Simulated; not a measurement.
## Scatterers in a linear Bi chain

Which defect blocks the current most, and in which spin?

Main program and level: unnamed code; DFT PBE, plane waves, PAW; relaxation of a chain's period, in the first sound run; inputs show where later runs differ.

## (1) The structure

The cell holds 1 atom: 1 Bi. Cell: a = 7.500 Å, b = 7.500 Å, c = 2.753 Å, α = 90.0°, β = 90.0°, γ = 90.0°. Vacuum lies along a and b. The structure's axis is c.

## (2) The relaxed wire

Band widths follow the bond lengths, so the chain is relaxed first. The atoms and the third cell vector are free; the box across stays fixed as vacuum. Moments are seeded so that a magnetic state can form if it lies lower. A Fermi-Dirac smearing is set since the result may be a metal. The pressure printed is a third of the stress's trace over the whole box, vacuum included; only the stress along the axis is relaxed.

input.yaml reads:

```yaml
crystal:
  lattice:
    - [7.5, 0.0, 0.0]
    - [0.0, 7.5, 0.0]
    - [0.0, 0.0, 2.7528]
  atoms:
    - { symbol: Bi, position: [0.5, 0.5, 0.0], spin: 0.5 }
magnetization:
  spin_polarized: true
kpoints:
  mp_grid: { grid: [1, 1, 30] }
scf:
  occupations: { method: fermi_dirac, width: 0.05 }
hamiltonian:
  xc: pbe
relax:
  cell: { fix: [a, b, alpha, beta, gamma] }
  max_steps: 60
```

On the command line:

```sh
dft run input.yaml --threads 4 --pin off --max-ram 8192MiB --backend cpu --events-out ev --progress --plain --runs-dir out
```

Numbers of over 12 decimals in the logs are rounded to 6 here.

Output:

```text
Engine: dft, aarch64-unknown-linux-gnu
Pseudopotentials: kind: paw
Pseudopotential: Bi, paw, valence charge 15, recommended cutoff 420 eV (normal), Bi.paw
Functional definition: PBE
  parameter kappa = 0.804
  parameter beta = 0.066725
  exchange = pbe_x(kappa = kappa, mu = beta*pi^2/3)
  correlation = pbe_c(beta = beta)
Crystal: 1 atoms, lattice volume = 154.845 Å³
Basis set: ecut = 420 eV, 3089 PW (Γ), exchange–correlation on 108×108×40 points (8 copies of the dense FFT grid, shifted against one another)
Bands: 12, of which v1, the nominal top of the filled ones, is band 8 counted from 1 (7 counted from 0)
Symmetry: 16 space group operations
Space group: P4/mmm (ITA 123), of the structure as read, at distance tolerance 5.4e-5 Å
Magnetic group: BNS 123.339 (UNI 999), of the structure as read, at distance tolerance 5.4e-5 Å
k-points: 16 of 30
Non-local potential: Bi, projectors of the file, l = 0: 2, l = 1: 2, l = 2: 2, l = 3: 2
PAW form: soft (Blöchl's): semilocal exchange-correlation on the pseudo side does not see the compensation charge
PAW one-centre angular grid: Bi, 590 points (default); XC on 64 Gauss nodes
Initial density: superposition of atomic densities (neutral atoms: chi_scale 0, normalization atom)
Starting moments: Σ|m| = 0.5 μB on 1 of 1 site
Initial wavefunctions: pseudopotential atomic-orbital guess
Functional: x = pbe(κ = 0.804, μ = 0.219515), c = pbe(β = 0.066725)
iter 1 solved again at ethr=5.56e-4 eV; its pass at ethr=3.10e-3 eV (dr2=8.34e-2 eV) is discarded
SCF iter   1: F=—  HF=-12395.342374 eV  |F-HF|=—  |Δ(HF+E_count)|=         —  Δρ=9.18e-3 (↑9.18e-3 ↓8.21e-3)  dr2=8.57e-2  dr2_m=9.76e-2  M=0.019 μB ∫|m|=0.021 μB  β_m=0.30  ethr=5.56e-4  ⟨swp⟩=1.3  Hψ=3253  notcnv=0
preconditioner: auto → none  [insulator: Δε(μ)=0.251 eV  Ē_g=7.186 eV  σ=0.050 eV  W_gap=0.85  n_scr=12 (ndim 8)  ℏωp=5.6 eV  f_vac=0.612  D(μ)=0.41/eV (n_scr^D=0)  ε∞_Penn≈1.6]
SCF iter   2: F=—  HF=-12395.333031 eV  |F-HF|=—  |Δ(HF+E_count)|=   9.34e-3  Δρ=6.39e-3 (↑6.39e-3 ↓5.73e-3)  dr2=3.07e-2  dr2_m=4.85e-2  M=0.012 μB ∫|m|=0.014 μB  β_m=0.30  ethr=5.56e-4  ⟨swp⟩=2.0  Hψ=476  notcnv=0
SCF iter   3: F=—  HF=-12395.328700 eV  |F-HF|=—  |Δ(HF+E_count)|=   4.33e-3  Δρ=4.17e-3 (↑4.17e-3 ↓4.09e-3)  dr2=5.67e-4  dr2_m=2.41e-2  M=0.008 μB ∫|m|=0.010 μB  β_m=0.30  ethr=2.05e-4  ⟨swp⟩=2.7  Hψ=645  notcnv=0
SCF iter   4: F=—  HF=-12395.332360 eV  |F-HF|=—  |Δ(HF+E_count)|=   3.66e-3  Δρ=2.93e-3 (↑2.89e-3 ↓2.93e-3)  dr2=9.00e-5  dr2_m=1.20e-2  M=0.006 μB ∫|m|=0.007 μB  β_m=0.30  ethr=3.78e-6  ⟨swp⟩=2.4  Hψ=628  notcnv=0
SCF iter   5: F=—  HF=-12395.334176 eV  |F-HF|=—  |Δ(HF+E_count)|=   1.82e-3  Δρ=2.07e-3 (↑2.02e-3 ↓2.07e-3)  dr2=7.72e-6  dr2_m=5.95e-3  M=0.004 μB ∫|m|=0.005 μB  β_m=0.30  ethr=6.00e-7  ⟨swp⟩=2.2  Hψ=571  notcnv=0
SCF iter   6: F=—  HF=-12395.335068 eV  |F-HF|=—  |Δ(HF+E_count)|=   8.92e-4  Δρ=1.44e-3 (↑1.44e-3 ↓1.44e-3)  dr2=2.31e-7  dr2_m=2.95e-3  M=0.003 μB ∫|m|=0.004 μB  β_m=0.30  ethr=5.14e-8  ⟨swp⟩=2.8  Hψ=674  notcnv=0
SCF iter   7: F=—  HF=-12395.335515 eV  |F-HF|=—  |Δ(HF+E_count)|=   4.47e-4  Δρ=1.02e-3 (↑1.02e-3 ↓1.01e-3)  dr2=5.28e-8  dr2_m=1.46e-3  M=0.002 μB ∫|m|=0.003 μB  β_m=0.30  ethr=1.54e-9  ⟨swp⟩=3.2  Hψ=714  notcnv=0
Mixer restart at iter 7: flushing history
spin-set hold released at iteration 7 (site moments contracting): the magnetisation degrees of freedom join the quasi-Newton model from the next iteration; the mixer history was flushed
SCF iter   8: F=—  HF=-12395.335740 eV  |F-HF|=—  |Δ(HF+E_count)|=   2.25e-4  Δρ=7.16e-4 (↑7.16e-4 ↓7.15e-4)  dr2=2.39e-8  dr2_m=7.27e-4  M=0.002 μB ∫|m|=0.002 μB  β_m=0.65  ethr=3.52e-10  ⟨swp⟩=3.5  Hψ=741  notcnv=0
SCF iter   9: F=—  HF=-12395.335968 eV  |F-HF|=—  |Δ(HF+E_count)|=   2.28e-4  Δρ=7.86e-6 (↑7.86e-6 ↓7.84e-6)  dr2=6.61e-10  dr2_m=8.74e-8  M=0.000 μB ∫|m|=0.000 μB  β_m=0.82  ethr=1.59e-10  ⟨swp⟩=4.8  Hψ=981  notcnv=0
SCF iter  10: F=—  HF=-12395.335982 eV  |F-HF|=—  |Δ(HF+E_count)|=   1.35e-5  Δρ=2.45e-6 (↑2.45e-6 ↓2.28e-6)  dr2=1.31e-10  dr2_m=7.89e-9  M=0.000 μB ∫|m|=0.000 μB  β_m=0.91  ethr=4.41e-12  ⟨swp⟩=4.7  Hψ=1116  notcnv=0
SCF iter  11: F=—  HF=-12395.335982 eV  |F-HF|=—  |Δ(HF+E_count)|=   1.62e-8  Δρ=2.54e-7 (↑2.06e-7 ↓2.54e-7)  dr2=2.60e-10  dr2_m=1.90e-11  M=0.000 μB ∫|m|=0.000 μB  β_m=0.81  ethr=1.00e-12  ⟨swp⟩=4.0  Hψ=1052  notcnv=0
SCF iter  12: F=-12395.335982 eV  HF=-12395.335982 eV  |F-HF|=3.64e-12  |Δ(HF+E_count)|=  1.07e-10  Δρ=6.52e-8 (↑6.52e-8 ↓6.28e-8)  dr2=1.13e-11  dr2_m=4.14e-12  M=0.000 μB ∫|m|=0.000 μB  ethr=1.00e-12  ⟨swp⟩=2.8  Hψ=795  notcnv=0
WARN: the starting moments were not kept: the SCF closed with an absolute magnetisation of 1.7e-6 μB, where they sum to 0.5 μB in size (1 site). That is at most 0.1 of that sum. Measured as dr2_m measures the in/out step, that magnetisation stands 3.0e-13 eV from none, at or under the dr2_threshold of 1.0e-7 eV: it is no larger than a step whose dr2_m would equal this threshold. The system may hold no moment; this SC [...]
SCF 1 converged in 12 iterations: F = -12395.335982 eV  dr2 = 1.13e-11
  greatest PAW one-centre occupation: 0.987 electrons in one spin orbital (limit 2), on the Bi atom at site 0 (counted from 0), in its partial waves of l = 2
relax step   1: F+E_penalty+E_count = -12395.33598190 eV  Δ(F+E_penalty+E_count) = +0.000e0 eV  max|allowed force component| = 0.000e0 eV/Å  Δτ_max = 0.0000 Å  P = +1.146 GPa  Ω = 154.845 Å³  fix = [a, b, alpha, beta, gamma]  reactions: a +0.269, b +0.269 GPa  (12 SCF iters, dr2 threshold 1.00e-7 eV, accepted)
Crystal: 1 atoms, lattice volume = 162.394 Å³
Basis set: ecut = 420 eV, 3185 PW (Γ), exchange–correlation on 108×108×40 points (8 copies of the dense FFT grid, shifted against one another)
Initial density: handed on by an earlier stage of this run
Starting moments: Σ|m| = 0.5 μB on 1 of 1 site; this step starts from the density that it was given
Initial wavefunctions: those handed on with the density
iter 1 solved again at ethr=4.00e-5 eV; its pass at ethr=3.10e-3 eV (dr2=6.00e-3 eV) is discarded
SCF iter   1: F=—  HF=-12395.382334 eV  |F-HF|=—  |Δ(HF+E_count)|=         —  Δρ=8.30e-4 (↑6.20e-4 ↓8.30e-4)  dr2=6.15e-3  dr2_m=1.64e-4  M=-0.003 μB ∫|m|=0.004 μB  β_m=0.30  ethr=4.00e-5  ⟨swp⟩=2.1  Hψ=3436  notcnv=0
preconditioner: auto → none  [insulator: Δε(μ)=0.259 eV  Ē_g=6.752 eV  σ=0.050 eV  W_gap=0.86  n_scr=12 (ndim 8)  ℏωp=5.4 eV  f_vac=0.631  D(μ)=0.58/eV (n_scr^D=0)  ε∞_Penn≈1.6]
[...]
SCF iter   4: F=-12395.383115 eV  HF=-12395.383115 eV  |F-HF|=1.66e-9  |Δ(HF+E_count)|=   1.41e-7  Δρ=1.60e-6 (↑1.60e-6 ↓1.31e-6)  dr2=6.57e-9  dr2_m=2.50e-9  M=0.000 μB ∫|m|=0.000 μB  β_m=0.63  ethr=5.02e-10  ⟨swp⟩=2.9  Hψ=1378  notcnv=0
iter 5 did not close the SCF: its close was put off for a magnetic moment that had not settled (scf_convergence_deferred on its scf_iter line)
SCF iter   5: F=-12395.383115 eV  HF=-12395.383115 eV  |F-HF|=6.33e-10  |Δ(HF+E_count)|=   1.14e-9  Δρ=6.71e-7 (↑6.71e-7 ↓5.06e-7)  dr2=1.92e-10  dr2_m=4.70e-10  M=0.000 μB ∫|m|=0.000 μB  β_m=0.81  ethr=4.38e-11  ⟨swp⟩=1.8  Hψ=1175  notcnv=0
SCF iter   6: F=-12395.383115 eV  HF=-12395.383115 eV  |F-HF|=1.82e-12  |Δ(HF+E_count)|=  8.35e-10  Δρ=8.33e-8 (↑5.62e-8 ↓8.33e-8)  dr2=6.56e-12  dr2_m=5.96e-12  M=0.000 μB ∫|m|=0.000 μB  ethr=1.28e-12  ⟨swp⟩=1.0  Hψ=1142  notcnv=0
the starting moments were not kept: the SCF closed with an absolute magnetisation of 1.4e-6 μB, where they sum to 0.5 μB in size (1 site). That is at most 0.1 of that sum. Measured as dr2_m measures the in/out step, that magnetisation stands 3.5e-13 eV from none, at or under the dr2_threshold of 1.0e-7 eV: it is no larger than a step whose dr2_m would equal this threshold.
SCF 3 converged in 6 iterations: F = -12395.383115 eV  dr2 = 6.56e-12
relax step   3: F+E_penalty+E_count = -12395.38311480 eV  Δ(F+E_penalty+E_count) = -3.121e-3 eV  max|allowed force component| = 0.000e0 eV/Å  Δτ_max = 0.0000 Å  P = +0.114 GPa  Ω = 161.147 Å³  energy of the carried Pulay correction = -3.516e-4 eV  fix = [a, b, alpha, beta, gamma]  reactions: a +0.270, b +0.270 GPa  (6 SCF iters, dr2 threshold 1.00e-7 eV, accepted)
[...]
relax step   4: F+E_penalty+E_count = -12395.38349512 eV  Δ(F+E_penalty+E_count) = -3.803e-4 eV  max|allowed force component| = 0.000e0 eV/Å  Δτ_max = 0.0000 Å  P = +0.179 GPa  Ω = 160.598 Å³  energy of the carried Pulay correction = -3.213e-4 eV  fix = [a, b, alpha, beta, gamma]  reactions: a +0.270, b +0.270 GPa  (6 SCF iters, dr2 threshold 9.75e-8 eV, accepted)
Initial wavefunctions: pseudopotential atomic-orbital guess (no wavefunctions were taken with the density)
iter 1 solved again at ethr=1.87e-7 eV; its pass at ethr=3.10e-3 eV (dr2=2.80e-5 eV) is discarded
SCF iter   1: F=—  HF=-12395.381704 eV  |F-HF|=—  |Δ(HF+E_count)|=         —  Δρ=7.64e-5 (↑7.64e-5 ↓7.64e-5)  dr2=1.01e-6  dr2_m=9.48e-13  M=-0.000 μB ∫|m|=0.000 μB  β_m=0.30  ethr=1.87e-7  ⟨swp⟩=3.9  Hψ=3884  notcnv=0
preconditioner: auto → none  [insulator: Δε(μ)=0.321 eV  Ē_g=6.855 eV  σ=0.050 eV  W_gap=0.92  n_scr=12 (ndim 8)  ℏωp=5.5 eV  f_vac=0.628  D(μ)=0.43/eV (n_scr^D=0)  ε∞_Penn≈1.6]
SCF iter   2: F=—  HF=-12395.382744 eV  |F-HF|=—  |Δ(HF+E_count)|=   1.04e-3  Δρ=5.34e-5 (↑5.34e-5 ↓5.34e-5)  dr2=4.72e-7  dr2_m=5.30e-13  M=0.000 μB ∫|m|=0.000 μB  β_m=0.61  ethr=6.73e-9  ⟨swp⟩=2.1  Hψ=475  notcnv=0
SCF iter   3: F=—  HF=-12395.383752 eV  |F-HF|=—  |Δ(HF+E_count)|=   1.01e-3  Δρ=3.06e-6 (↑3.06e-6 ↓3.06e-6)  dr2=9.02e-9  dr2_m=2.74e-14  M=0.000 μB ∫|m|=0.000 μB  β_m=0.60  ethr=3.15e-9  ⟨swp⟩=2.6  Hψ=586  notcnv=0
SCF iter   4: F=—  HF=-12395.383752 eV  |F-HF|=—  |Δ(HF+E_count)|=   1.00e-7  Δρ=6.01e-7 (↑6.00e-7 ↓6.01e-7)  dr2=1.06e-9  dr2_m=1.12e-14  M=0.000 μB ∫|m|=0.000 μB  β_m=0.71  ethr=6.01e-11  ⟨swp⟩=2.6  Hψ=516  notcnv=0
SCF iter   5: F=—  HF=-12395.383753 eV  |F-HF|=—  |Δ(HF+E_count)|=   9.15e-7  Δρ=1.01e-7 (↑1.01e-7 ↓1.01e-7)  dr2=1.60e-10  dr2_m=1.02e-15  M=0.000 μB ∫|m|=0.000 μB  β_m=0.67  ethr=7.06e-12  ⟨swp⟩=3.1  Hψ=658  notcnv=0
SCF iter   6: F=—  HF=-12395.383733 eV  |F-HF|=—  |Δ(HF+E_count)|=   2.04e-5  Δρ=1.73e-7 (↑1.73e-7 ↓1.73e-7)  dr2=1.60e-10  dr2_m=1.30e-16  M=0.000 μB ∫|m|=0.000 μB  β_m=0.84  ethr=1.07e-12  ⟨swp⟩=4.0  Hψ=768  notcnv=0
SCF iter   7: F=—  HF=-12395.383733 eV  |F-HF|=—  |Δ(HF+E_count)|=  2.55e-10  Δρ=1.58e-7 (↑1.57e-7 ↓1.58e-7)  dr2=1.33e-10  dr2_m=5.44e-17  M=0.000 μB ∫|m|=0.000 μB  β_m=0.92  ethr=1.06e-12  ⟨swp⟩=1.0  Hψ=384  notcnv=0
SCF iter   8: F=—  HF=-12395.383733 eV  |F-HF|=—  |Δ(HF+E_count)|=  6.75e-10  Δρ=1.08e-7 (↑1.08e-7 ↓1.08e-7)  dr2=5.83e-11  dr2_m=1.44e-17  M=0.000 μB ∫|m|=0.000 μB  β_m=0.72  ethr=1.00e-12  ⟨swp⟩=1.6  Hψ=420  notcnv=0
SCF iter   9: F=-12395.383733 eV  HF=-12395.383733 eV  |F-HF|=3.64e-11  |Δ(HF+E_count)|=  6.11e-10  Δρ=2.75e-8 (↑2.75e-8 ↓2.75e-8)  dr2=3.95e-12  dr2_m=1.16e-17  M=0.000 μB ∫|m|=0.000 μB  ethr=1.00e-12  ⟨swp⟩=4.6  Hψ=1596  notcnv=0
the starting moments were not kept: the SCF closed with an absolute magnetisation of 2.2e-9 μB, where they sum to 0.5 μB in size (1 site). That is at most 0.1 of that sum. Measured as dr2_m measures the in/out step, that magnetisation stands 6.4e-19 eV from none, at or under the dr2_threshold of 1.0e-11 eV: it is no larger than a step whose dr2_m would equal this threshold.
SCF 5 converged in 9 iterations: F = -12395.383733 eV  dr2 = 3.95e-12
relax step   5: F+E_penalty+E_count = -12395.38373283 eV  Δ(F+E_penalty+E_count) = -2.377e-4 eV  max|allowed force component| = 0.000e0 eV/Å  Δτ_max = 0.0000 Å  P = +0.177 GPa  Ω = 160.598 Å³  fix = [a, b, alpha, beta, gamma]  reactions: a +0.269, b +0.269 GPa  stress off target by 8.51e-3 GPa on what of the cell is left free  SCF on the basis re-selected at this cell (its energy is not comparable with the rows above)  (9 SCF iters)
basis re-selected at this cell: Δ(F+E_penalty+E_count) = -2.377e-4 eV, ΔP = -0.002 GPa vs the last step (what re-selecting the basis moved, of the pressure what is left beyond the Pulay correction that the steps carried, after the strain that the cell walked since its last selection, with what the two solves' SCF thresholds leave and, on support functions, any second-order correction that the steps lacked; it is no measure of the basis error at this ecutwfc). This SCF's stress stands 8.51e-3 GPa from its target on what of the cell is left free (relax.cell.stress_tol is 5.00e-2 GPa) and its largest allowed force component is 0.00e0 eV/Å (relax.f_tol is 1.00e-2 eV/Å): [rest of the remark cut]
SCF converged after 9 iterations
Magnetization: 0.0000 μB (7.5000 up, 7.5000 down)
Absolute magnetization: 0.0000 μB (∫|ρ↑−ρ↓|, with the PAW one-centre terms)
Spin contamination: 0.0000 ħ² per cell (⟨S²⟩ above its minimum at these occupations)
Per-site moments (μB) at R_I (Å): [(-7.865962495758213e-11, 1.177718)]
Free energy (F): -12395.383733 eV
Harris-Foulkes:  -12395.383733 eV  (|F-HF|=3.64e-11)
Internal energy: -12395.378856 eV  (E = F + TS)
E sigma→0 (E₀):  -12395.381294 eV
Entropy (-TS):   -0.004877 eV (-4.877 meV/atom)
Fermi energy:    -1.397226 eV
--- Per-component energies (eV) ---
  E_band       = -271.893740
  E_kinetic    = 301.665408
  E_local      = -3136.486209  (includes V_loc(G=0)·N_el)
  E_nonlocal   = 559.235236
  E_hartree    = 1216.003505
  E_xc         = -149.750121
  E_vxc        = -142.135384  (∫ρ·V_xc dr)
  E_paw        = -10663.293258  (= ΣΔE_a)
  E_vpaw       = -286.179395  (= ΣTr[D̂ρ^β])
  E_aug_tail   = -0.000437  (compensation charges beyond the density's cutoff)
  E_ewald      = -522.752981
  E_smearing   = -0.004877  (= −TS)
  E_closure    = 0.000000  (closes the sum)
  Σ components = -12395.383733   (vs F -12395.383733, Δ=0.00e0)
--- Forces (eV/Å), atoms counted from 1 ---
  atom   1  Bi     0.00000000     0.00000000     0.00000000
  max |Σ_I F_I| component: 1.26e-29 eV/Å
--- Stress (GPa, compression-positive) ---
        0.269472       0.000000       0.000000
        0.000000       0.269472       0.000000
        0.000000       0.000000      -0.008515
  P = ⅓ Tr σ = 0.1768 GPa (1.768 kbar)
--- Relaxed structure (4 steps of the walk, 4 accepted, 1 SCFs on fresh bases) ---
  F+E_penalty+E_count = -12395.38373283 eV   max|allowed force component| = 0.000e0 eV/Å   (the final SCF, on the basis selected at the relaxed cell)
  cell:  # Å, volume = 160.5979 Å³
    - [7.5, 0.0, 0.0]
    - [0.0, 7.5, 0.0]
    - [0.0, 0.0, 2.855074]
  atoms:
    - { symbol: Bi, position: [0.5, 0.5, 0.0] }
```

Run time: 6.3 s. Hardware: 4 threads of Arm Neoverse V1, shared host; peak memory 0.41 GiB.

Step by step:

```
step  energy less that of the first step (eV)  largest force component (eV/Å)  pressure (GPa)  volume (Å³)
   1                                   0.0000                          0.0000            1.15       154.84
   2                                  -0.0440                          0.0000           -0.01       162.39
   3                                  -0.0471                          0.0000            0.11       161.15
   4                                  -0.0475                          0.0000            0.18       160.60
  5*                                  -0.0478                          0.0000            0.18       160.60
```

Relaxation steps marked * repeat the geometry before them on a plane-wave basis chosen anew for their cell, so energy and pressure can jump there.

```
cell as run  before  after  change
      c (Å)   2.753  2.855  +3.7 %
```

Final coordinates:

```xyz
1
Lattice="7.5000 0.0000 0.0000 0.0000 7.5000 0.0000 0.0000 0.0000 2.8551" Properties=species:S:1:pos:R:3
Bi    3.7500    3.7500    0.0000
```

Numbers from this step:

* energy at zero smearing: -12395.3813 eV
* cell length along the wire: 2.855 Å

The cell's length comes to 2.855 Å with no moment.

[end of part 1 of 6]

[Logs are printed without paths, hosts, clocks, repeated set-up lines and the standing remarks that a program may print on its own settings, such as how far it seeks lower states.]

[Hosts, paths, dates, database ids (printed as entryN), source tags and the programs' standing remarks are cut or masked in the printed files.]
